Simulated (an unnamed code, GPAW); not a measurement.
# 1T-HfS2 under 1T-MnSeTe, AA: dipole along the normal against field, fitted and tested on a withheld row

System: 1T-HfS2 under 1T-MnSeTe, AA, 2 S, 1 Hf, 1 Te, 1 Mn and 1 Se in the cell. Cell as run: a = 3.623, b = 3.623, c = 27.054 Å, angles 90.0, 90.0, 120.0°, 6 atoms.

Method: unnamed-code plane waves; layer without images along its normal, relaxation of atoms and in-plane cell, with D3(BJ) dispersion; induced dipole against applied field (GPAW 26.7.0 and the unnamed code). Settings shared by all rows: cutoff 400 eV. One magnetic start was tried; another order may lie lower. The layer's cell and atoms come from the relaxation; spin-orbit coupling and temperature are left out.

Results; the value marked ? is withheld:

```csv
field (V/Å),dipole along the normal (e·Å)
-0.2,-0.1338
-0.1,?
-0.05,-0.0298
0,0.0045
0.05,0.0395
0.1,0.0742
0.2,0.1435
0.3,0.2128
```

Q: Fit the rows given and predict the dipole along the normal at field = -0.1 V/Å.

**Law.** In a weak field the induced dipole is proportional to the field, so the points should lie on a straight line whose intercept is the permanent dipole. In symbols, p = c0 + c1 F, with dipole along the normal in e·Å.

**Fit.** Least squares on 7 rows: the means are 0.0571429 for F and 0.0444143 for the value; the sums about the means are Sxx = 0.162143 and Sxy = 0.112419. So c1 = Sxy/Sxx = 0.693335 and c0 = 0.0444143 − c1 × 0.0571429 = 0.0047952.

```csv
field (V/Å),computed,fit,computed − fit
-0.2,-0.1338,-0.13387,0.00007
-0.05,-0.0298,-0.02987,0.00007
0,0.0045,0.00480,-0.00030
0.05,0.0395,0.03946,0.00004
0.1,0.0742,0.07413,0.00007
0.2,0.1435,0.14346,0.00004
0.3,0.2128,0.21280,0.00000
```

The slope, 0.693 e Å²/V, is the response of the cell; times 14.40 eV Å it is a polarisability volume α of 9.98 Å³. Over the cell's area of 11.36 Å², 4πα/A = 11 Å, which in a slab model is d (1 − 1/ε).

**Prediction.** At field = -0.1 V/Å the law predicts -0.06454 e·Å. The computed value is -0.0645 e·Å, within one unit of its last digit of the prediction. The row lies between fitted rows, so this is an interpolation. The miss is of the size of the rounding of the printed values.

Wall times in the study that this comes from, which may hold more runs than are used here (GPAW, whole script, PBE, spin-polarised, HfMnTeSeS2, 6 atoms, k-mesh 9×9, cutoff 400 eV): 8 runs, 3 to 11 min each, on 1 thread of Intel Xeon Platinum 8488C (Sapphire Rapids), shared host.

[Logs are printed without paths, hosts, clocks, repeated set-up lines and the standing remarks that a program may print on its own settings, such as how far it seeks lower states.]

[Hosts, paths, dates, database ids (printed as entryN), source tags and the programs' standing remarks are cut or masked in the printed files.]
